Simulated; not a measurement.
# I(V) of Li(100) / 4 layers LiCl / Li(100), part 2 of 2

How does Li(100) / 4 layers LiCl / Li(100) conduct as the bias rises, and where does the voltage fall?

unnamed code; plane-wave DFT, PBE+D3(BJ), PAW files; relaxation of a short slab with its lowest layers held (the session's first sound run).

So far. Step 2 (Relaxing the junction's middle): One spacing between layers goes from 2.90 Å at the start to 2.28 Å. The largest force component on a free atom ends at 0.012 eV/Å, under the tolerance of 0.03, after 18 steps.

## 3. Current against voltage

Bulk layers are now laid under and over the relaxed middle, so that the leads repeat exactly. The density is solved on a 6×6 mesh with one point along the slab's normal, since vacuum closes the cell; the transmission takes a finer 16×16 mesh, because tunnelling weighs small parts of the zone. The current is taken at 300 K, and the energy step of 0.036 eV resolves that Fermi function; the density is filled with the wider smearing of 0.1 eV, which the coarser mesh needs. The outer part of each lead acts as a reservoir.

This step: plane-wave DFT, PBE, PAW files; density and current solved under bias between two reservoirs (Landauer), middle relaxed in a short slab, bulk layers laid on.

System of this step: Li(100) / 4 layers LiCl / Li(100). The cell holds 35 atoms: 31 Li and 4 Cl. Its edges and angles: a = 3.510 Å, b = 3.510 Å, c = 69.624 Å, α = 90.0°, β = 90.0°, γ = 90.0°. It derives from LiCl and Li. Regions: left lead, 14 atoms (14 Li); barrier, 8 atoms (4 Cl and 4 Li); right lead, 13 atoms (13 Li). Vacuum lies along c.

input.yaml

```yaml
crystal:
  lattice:
    - [3.51, 0.0, 0.0]
    - [0.0, 3.51, 0.0]
    - [0.0, 0.0, 69.6240546196]
  atoms:
    - { symbol: Li, position: [0.5, 0.5, 0.1005399648] }
    - { symbol: Li, position: [0.0, 0.0, 0.1257467702] }
    - { symbol: Li, position: [0.5, 0.5, 0.1509535757] }
    - { symbol: Li, position: [0.0, 0.0, 0.1761603812] }
    - { symbol: Li, position: [0.5, 0.5, 0.2013671866] }
    - { symbol: Li, position: [0.0, 0.0, 0.2265739921] }
    - { symbol: Li, position: [0.5, 0.5, 0.2517807975] }
    - { symbol: Li, position: [0.0, 0.0, 0.276987603] }
    - { symbol: Li, position: [0.5, 0.5, 0.3021944085] }
    - { symbol: Li, position: [0.0, 0.0, 0.3274012139] }
    - { symbol: Li, position: [0.5, 0.5, 0.3526080194] }
    - { symbol: Li, position: [0.0, 0.0, 0.3778148248] }
    - { symbol: Li, position: [0.5, 0.5, 0.3981603464] }
    - { symbol: Li, position: [0.0, 0.0, 0.4211690478] }
    - { symbol: Cl, position: [0.0, 0.0, 0.4553259662] }
    - { symbol: Li, position: [0.5, 0.5, 0.4543890623] }
    - { symbol: Cl, position: [0.5, 0.5, 0.4917408063] }
    - { symbol: Li, position: [0.0, 0.0, 0.4923960055] }
    - { symbol: Cl, position: [0.0, 0.0, 0.5285171456] }
    - { symbol: Li, position: [0.5, 0.5, 0.5281107328] }
    - { symbol: Cl, position: [0.5, 0.5, 0.5649524433] }
    - { symbol: Li, position: [0.0, 0.0, 0.5664557366] }
    - { symbol: Li, position: [0.5, 0.5, 0.5991843745] }
    - { symbol: Li, position: [0.0, 0.0, 0.6221851752] }
    - { symbol: Li, position: [0.5, 0.5, 0.6473919806] }
    - { symbol: Li, position: [0.0, 0.0, 0.6725987861] }
    - { symbol: Li, position: [0.5, 0.5, 0.6978055915] }
    - { symbol: Li, position: [0.0, 0.0, 0.723012397] }
    - { symbol: Li, position: [0.5, 0.5, 0.7482192025] }
    - { symbol: Li, position: [0.0, 0.0, 0.7734260079] }
    - { symbol: Li, position: [0.5, 0.5, 0.7986328134] }
    - { symbol: Li, position: [0.0, 0.0, 0.8238396188] }
    - { symbol: Li, position: [0.5, 0.5, 0.8490464243] }
    - { symbol: Li, position: [0.0, 0.0, 0.8742532298] }
    - { symbol: Li, position: [0.5, 0.5, 0.8994600352] }
kpoints:
  mp_grid: { grid: [6, 6, 1] }
hamiltonian:
  xc: pbe
scf:
  occupations: { method: fermi_dirac, width: 0.1 }
  max_iter: 80
output:
  current_voltage:
    leads: [[4, 6], [29, 31]]
    bias: [0.25, 0.5, 1.0]
    kmesh: [16, 16]
    de: 0.036
    electrode_ends: [13, 22]
  write_potential: true
  write_density: true
  volumetric_format: npy
  elf: true
```

Started as:

```
> dft run input.yaml --threads 8 --pin off --max-ram 14336MiB --backend cpu --events-out ev --progress --plain --runs-dir out
```

Numbers of over 12 decimals in the logs are rounded to 6 here.

The program printed:

```text
[...]
Crystal: 35 atoms, lattice volume = 857.775 Å³
Basis set: ecut = 420 eV, 16693 PW (Γ)
Bands: 96, of which v1, the nominal top of the filled ones, is band 61 counted from 1 (60 counted from 0)
Symmetry: 8 space group operations
[...]
k-points: 10 of 36
[...]
SCF iter   1: F=—  HF=-10676.804359 eV  |F-HF|=—  |Δ(HF+E_count)|=         —  Δρ=1.41e-3  dr2=4.10e0  ethr=1.77e-3  ⟨swp⟩=12.0  Hψ=6105  notcnv=0  defer=73
[...]
SCF iter   9: F=-10676.740645 eV  HF=-10676.740645 eV  |F-HF|=7.59e-9  |Δ(HF+E_count)|=   3.26e-8  Δρ=1.13e-6  dr2=2.90e-8  ethr=8.26e-11  ⟨swp⟩=20.6  Hψ=4571  notcnv=0
SCF 1 converged in 9 iterations: F = -10676.740645 eV  dr2 = 2.90e-8
[...]
bias +0 V, iteration  1: dr2 1.53e-3 eV, mean Fermi level 1.0849 eV
bias +0 V, iteration  2: dr2 1.37e-4 eV, mean Fermi level 1.0879 eV
bias +0 V, iteration  3: dr2 6.82e-6 eV, mean Fermi level 1.0881 eV
bias +0 V, iteration  4: dr2 2.54e-6 eV, mean Fermi level 1.0885 eV
bias +0 V, iteration  5: dr2 3.91e-7 eV, mean Fermi level 1.0884 eV
bias +0 V, iteration  6: dr2 4.76e-8 eV, mean Fermi level 1.0885 eV
bias +0.25 V, iteration  1: dr2 4.80e1 eV, mean Fermi level 1.0872 eV
bias +0.25 V, iteration  2: dr2 3.99e0 eV, mean Fermi level 1.0849 eV
bias +0.25 V, iteration  3: dr2 1.49e-1 eV, mean Fermi level 1.0864 eV
bias +0.25 V, iteration  4: dr2 1.56e-3 eV, mean Fermi level 1.0861 eV
bias +0.25 V, iteration  5: dr2 9.85e-6 eV, mean Fermi level 1.0861 eV
bias +0.25 V, iteration  6: dr2 2.68e-6 eV, mean Fermi level 1.0860 eV
bias +0.25 V, iteration  7: dr2 1.40e-7 eV, mean Fermi level 1.0860 eV
bias +0.25 V, iteration  8: dr2 2.10e-8 eV, mean Fermi level 1.0860 eV
bias +0.5 V, iteration  1: dr2 2.35e-5 eV, mean Fermi level 1.0832 eV
bias +0.5 V, iteration  2: dr2 1.45e-5 eV, mean Fermi level 1.0836 eV
bias +0.5 V, iteration  3: dr2 2.80e-6 eV, mean Fermi level 1.0834 eV
bias +0.5 V, iteration  4: dr2 6.25e-8 eV, mean Fermi level 1.0834 eV
bias +1 V, iteration  1: dr2 6.64e-5 eV, mean Fermi level 1.0775 eV
bias +1 V, iteration  2: dr2 5.51e-5 eV, mean Fermi level 1.0780 eV
bias +1 V, iteration  3: dr2 4.84e-6 eV, mean Fermi level 1.0779 eV
bias +1 V, iteration  4: dr2 2.07e-7 eV, mean Fermi level 1.0778 eV
bias +1 V, iteration  5: dr2 1.14e-7 eV, mean Fermi level 1.0778 eV
bias +1 V, iteration  6: dr2 1.16e-8 eV, mean Fermi level 1.0778 eV
transmission: 202 of 1980 steps passed
transmission: 396 of 1980 steps passed
[...]
transmission: 1980 of 1980 steps passed
[...]
SCF converged after 9 iterations
Free energy (F): -10676.740645 eV
[...]
Internal energy: -10676.298498 eV  (E = F + TS)
E sigma→0 (E₀):  -10676.519571 eV
Entropy (-TS):   -0.442147 eV (-12.633 meV/atom)
Fermi energy:    1.086838 eV
[...]
--- Band table (eV; the first three rows and the last of 10) ---
  k-point 0: bands = [... 57 lower, -0.8489, -0.6393, -0.2972, -0.0240, 0.3208, 0.6463, 0.9980, 1.3566, ... 31 higher]
  k-point 1: bands = [... 57 lower, -0.6017, -0.3949, -0.0555, 0.2137, 0.5540, 0.8748, 1.2196, 1.5726, ... 31 higher]
  k-point 2: bands = [... 57 lower, 0.1103, 0.2972, 0.6082, 0.8410, 1.1323, 1.3790, 1.6248, 1.8047, ... 31 higher]
  k-point 9: bands = [... 57 lower, 1.8674, 1.8674, 2.1465, 2.1465, 2.2765, 2.2765, 2.6441, 2.6441, ... 31 higher]
--- Current–voltage curve ---
  leads      : [4, 6] from 7.00 to 26.30 and [29, 31] from 43.32 to 62.62 Å, reservoirs outside 19.28 and 50.34
  electrodes : end at 29.32 and 41.72 Å
  density    : 148 bands, filled at a thermal energy of 1.000e-1 eV; current at 300 K
  bias (V)   current (A)   every other point   every other energy   edges, levels   drop (V)   electrons moved   misfit (meV)   iterations
        +0      0.0000e0            0.0000e0             0.0000e0        0.0000e0     +0.000            0.00e0           23.4   6
     +0.25     7.1229e-9           6.1980e-9            7.1307e-9      1.0267e-11     +0.249           1.38e-3           23.6   8
      +0.5     1.3741e-8           1.4057e-8            1.3751e-8      6.0227e-13     +0.498           2.74e-3           23.9   4
        +1     1.4282e-8           1.7649e-8            1.4282e-8      4.7951e-12     +0.997           5.37e-3           24.3   6
  At 0 V the conductance is 2.7202e-8 S, 2.2080e11 S/m².
```

It took 6.6 min on 8 threads of Arm Neoverse V2, shared host; peak memory 4.8 GiB; 41 min of CPU time.

This run has no spin polarisation although its electron count is odd.

This step gave:

| Property | Result |
| --- | --- |
| free energy | -10676.7406 eV |
| energy at zero smearing | -10676.5196 eV |
| Fermi energy | 1.087 eV |
| conductance at 0 V | 2.21e11 S/m² |
| conductance at 0 V per cell | 3.51e-4 G₀ |
| current at 0.25 V | 7.12e-9 A |
| voltage drop at 0.25 V | 0.2492 V |
| current at 0.5 V | 1.37e-8 A |
| voltage drop at 0.5 V | 0.4984 V |
| current at 1 V | 1.43e-8 A |
| voltage drop at 1 V | 0.9968 V |
| cell area | 12.32 Å² |
| I/V at the lowest positive bias, per cell | 3.68e-4 G₀ |

Cell area 12.320 Å². Current through one cell, I against bias:

| bias (V) | current through one cell, I (nA) |
| --- | --- |
| 0.000 | 0 |
| 0.250 | 7.12 |
| 0.500 | 13.7 |
| 1.000 | 14.3 |

Curves for up to five of the biases; the window between the two Fermi levels is ±V/2. The transmission per spin, zone mean by energy, zero at the mean Fermi level; read off at these points:

| energy (eV) | 0 V | 0.25 V | 0.5 V | 1 V |
| --- | --- | --- | --- | --- |
| -0.792 | - | - | - | 6.7e-5 |
| -0.720 | - | - | - | 7.3e-5 |
| -0.648 | - | - | - | 8.2e-5 |
| -0.540 | - | - | 1.2e-4 | 1.1e-4 |
| -0.468 | - | - | 1.4e-4 | 1.4e-4 |
| -0.396 | - | 1.8e-4 | 1.6e-4 | 1.5e-4 |
| -0.324 | - | 3.3e-4 | 1.9e-4 | 1.8e-4 |
| -0.252 | 2.4e-4 | 2.4e-4 | 2.3e-4 | 2.7e-4 |
| -0.144 | 2.8e-4 | 2.8e-4 | 2.8e-4 | 2.7e-4 |
| -0.072 | 3.1e-4 | 3.2e-4 | 3.2e-4 | 2.5e-4 |
| 0.000 | 3.1e-4 | 3.5e-4 | 3.5e-4 | 2.2e-4 |
| 0.072 | 4.2e-4 | 4.1e-4 | 4.4e-4 | 2.2e-4 |
| 0.144 | 5.2e-4 | 5.3e-4 | 4.3e-4 | 2.1e-4 |
| 0.216 | 0.00131 | 5.8e-4 | 3.4e-4 | 1.8e-4 |
| 0.252 | 7.8e-4 | 5.4e-4 | 2.3e-4 | 1.6e-4 |
| 0.324 | - | 7.9e-4 | 3.7e-4 | 1.0e-4 |
| 0.396 | - | 3.1e-4 | 4.0e-4 | 1.1e-4 |
| 0.468 | - | - | 6.2e-4 | 1.0e-4 |
| 0.540 | - | - | 2.2e-4 | 1.4e-4 |
| 0.648 | - | - | - | 1.7e-4 |
| 0.720 | - | - | - | 1.7e-4 |
| 0.792 | - | - | - | 1.3e-4 |

The open channels of the leads at 0 V, zone mean by energy, zero at the Fermi level:

| energy (eV) | channels left | channels right |
| --- | --- | --- |
| -0.288 | 1.11 | 1.11 |
| -0.252 | 1.08 | 1.08 |
| -0.216 | 1.11 | 1.11 |
| -0.180 | 1.14 | 1.14 |
| -0.144 | 1.14 | 1.14 |
| -0.108 | 1.16 | 1.16 |
| -0.072 | 1.16 | 1.16 |
| -0.036 | 1.19 | 1.16 |
| 0.000 | 1.16 | 1.18 |
| 0.036 | 1.22 | 1.19 |
| 0.072 | 1.22 | 1.22 |
| 0.108 | 1.22 | 1.22 |
| 0.144 | 1.22 | 1.22 |
| 0.180 | 1.22 | 1.22 |
| 0.216 | 1.29 | 1.25 |
| 0.252 | 1.30 | 1.29 |
| 0.288 | 1.29 | 1.33 |

Hartree potential energy less that at 0 V, planar mean against z:

| z (Å) | 0.25 V (eV) | 0.5 V (eV) | 1 V (eV) |
| --- | --- | --- | --- |
| 0.0 | -0.00383 | -0.00683 | -0.0132 |
| 2.5 | 0.0588 | 0.119 | 0.237 |
| 5.0 | 0.115 | 0.231 | 0.462 |
| 7.5 | 0.123 | 0.245 | 0.489 |
| 10.0 | 0.123 | 0.245 | 0.490 |
| 12.5 | 0.123 | 0.245 | 0.490 |
| 15.0 | 0.123 | 0.245 | 0.490 |
| 17.5 | 0.122 | 0.245 | 0.489 |
| 20.0 | 0.123 | 0.245 | 0.490 |
| 22.5 | 0.122 | 0.244 | 0.488 |
| 25.0 | 0.122 | 0.244 | 0.488 |
| 27.5 | 0.121 | 0.242 | 0.484 |
| 30.0 | 0.122 | 0.244 | 0.489 |
| 32.5 | 0.0726 | 0.146 | 0.293 |
| 35.0 | 0.0141 | 0.0285 | 0.0593 |
| 37.5 | -0.0459 | -0.0915 | -0.181 |
| 40.0 | -0.102 | -0.205 | -0.408 |
| 42.5 | -0.130 | -0.259 | -0.519 |
| 45.0 | -0.128 | -0.257 | -0.514 |
| 47.5 | -0.128 | -0.256 | -0.512 |
| 50.0 | -0.127 | -0.253 | -0.507 |
| 52.5 | -0.125 | -0.251 | -0.502 |
| 55.0 | -0.128 | -0.256 | -0.513 |
| 57.5 | -0.128 | -0.255 | -0.510 |
| 60.0 | -0.127 | -0.256 | -0.513 |
| 62.5 | -0.128 | -0.257 | -0.515 |
| 65.0 | -0.115 | -0.230 | -0.459 |
| 67.5 | -0.0565 | -0.112 | -0.225 |

Valence density in the ca plane at fractional y = 0.500, with atoms of Li and Cl within 0.2 Å of it. It is the smooth field of the valence electrons, not physical close to the nuclei.

Ten steps, logarithmic in the rise over the least value, from '0' (0.0 e/Å³) to '9' (7.6 e/Å³), each cell a mean:
```
00000000000000000000000000001111000000000011
00000000000000000000000000023332100000000233
00220000001210000000012100245665310121002356
04884000005873000000168721356666421587213566
05995000016984000000179831356356421798313563
02552000002651000000036411246665310365112466
00000000000000000000000000134554200000001345
00000000000000000000000000012221000000000122
00000000000000000000000000000100000000000001
```
Columns run along c (16.0 Å, from fractional 0.34 to 0.57 of the cell), rows up along a (3.5 Å). Atoms in or near the plane, at fractional coordinates: Li at (0.35, 0.50), Li at (0.40, 0.50), Li at (0.45, 0.50), Cl at (0.49, 0.50), Li at (0.53, 0.50), Cl at (0.56, 0.50).

Electrostatic potential energy in the ca plane at fractional y = 0.500, with atoms of Li and Cl within 0.2 Å of it. With pseudopotentials it is smooth inside the atoms' cores, unlike the true potential.

Ten even steps from '0' (-42 eV) to '9' (4 eV), each cell a mean:
```
99999999999999999999999999999999999999999999
99999999999999999999998999999889999999999998
98778999998778999999876789985237998867899852
96325899985237999999742378960002898423689610
85115899984126999999730268850002797401688500
97557999997458999999864589972004898645799720
99889999999889999999988899997678999888999986
99999999999999999999999999999999999999999999
99999999999999999999999999999999999999999999
```
Columns run along c (16.0 Å, from fractional 0.34 to 0.57 of the cell; values clipped at the 3rd and 97th percentile), rows up along a (3.5 Å). Atoms in or near the plane, at fractional coordinates: Li at (0.35, 0.50), Li at (0.40, 0.50), Li at (0.45, 0.50), Cl at (0.49, 0.50), Li at (0.53, 0.50), Cl at (0.56, 0.50).

ELF in the ca plane at fractional y = 0.500, with atoms of Li and Cl within 0.2 Å of it. It is the smooth field of the valence electrons, not physical close to the nuclei.

Ten even steps from '0' (0.13 × 1e-1) to '9' (9.82 × 1e-1), each cell a mean:
```
65556677666667776310000000002221000000000012
53113566653124676410000000157776300000001477
20000256510000367530001001588888720010004788
02882045303971157640069702788568840498117885
03994045305992157740089812787358850699217873
10450156401530267630026301688788840154016887
31001466530002577520000000378887510000003688
64445676665456776410000000025554100000000245
66666777666677776310000000000000000000000000
```
Columns run along c (16.0 Å, from fractional 0.34 to 0.57 of the cell), rows up along a (3.5 Å). Atoms in or near the plane, at fractional coordinates: Li at (0.35, 0.50), Li at (0.40, 0.50), Li at (0.45, 0.50), Cl at (0.49, 0.50), Li at (0.53, 0.50), Cl at (0.56, 0.50).

The biased cycles converged, and the potential of a lead differs from one period to the next by at most 24 meV, within some hundredths of an eV as wanted.

By hand: at 1 V the transmission averages 1.9e-4 per spin between −V/2 and V/2, so I ≈ G0 T V = 7.748×10⁻⁵ S × 1.9e-4 × 1 V = 1.4e-8 A, against 1.4e-8 A from the program's sum.

## 4. Slope of the curve

This step: plane-wave DFT, PBE, PAW files; density and current solved under bias between two reservoirs (Landauer), differences of the sweep.

Table of dI/dV by differences by bias:

| bias (V) | dI/dV by differences (G0 a cell) |
| --- | --- |
| 0.125 | 3.7e-4 |
| 0.375 | 3.4e-4 |
| 0.750 | 1.4e-5 |

## 5. Outcome

```json
{
  "conductance at 0 V": "2.2e11 S/m²",
  "current density at 0.25 V": "5.78e10 A/m²",
  "current density at 0.5 V": "1.12e11 A/m²",
  "current density at 1 V": "1.16e11 A/m²",
  "voltage drop at 1 V": "0.997 V"
}
```

In words: The junction passes 1.2e11 A/m² at 1 V and has a conductance of 2.2e11 S/m² at 0 V. With 3.5e-4 G0 per surface cell the junction is in the tunnelling regime. 99.7 % of the bias falls between the cuts in the two leads at 1 V, the rest at the reservoirs. I/V changes by a factor of 0.50 from 0.25 to 1 V: the curve is sublinear. On every other k-point the current differs by up to 24 % (at 1 V), so the mesh isn't converged. A semilocal functional makes the barrier's gap too small, which is expected to leave the current too high. The LiCl is strained by -3.2 % in plane.

[Logs are printed without paths, hosts, clocks, repeated set-up lines and the standing remarks that a program may print on its own settings, such as how far it seeks lower states.]

[Hosts, paths, dates, database ids (printed as entryN), source tags and the programs' standing remarks are cut or masked in the printed files.]
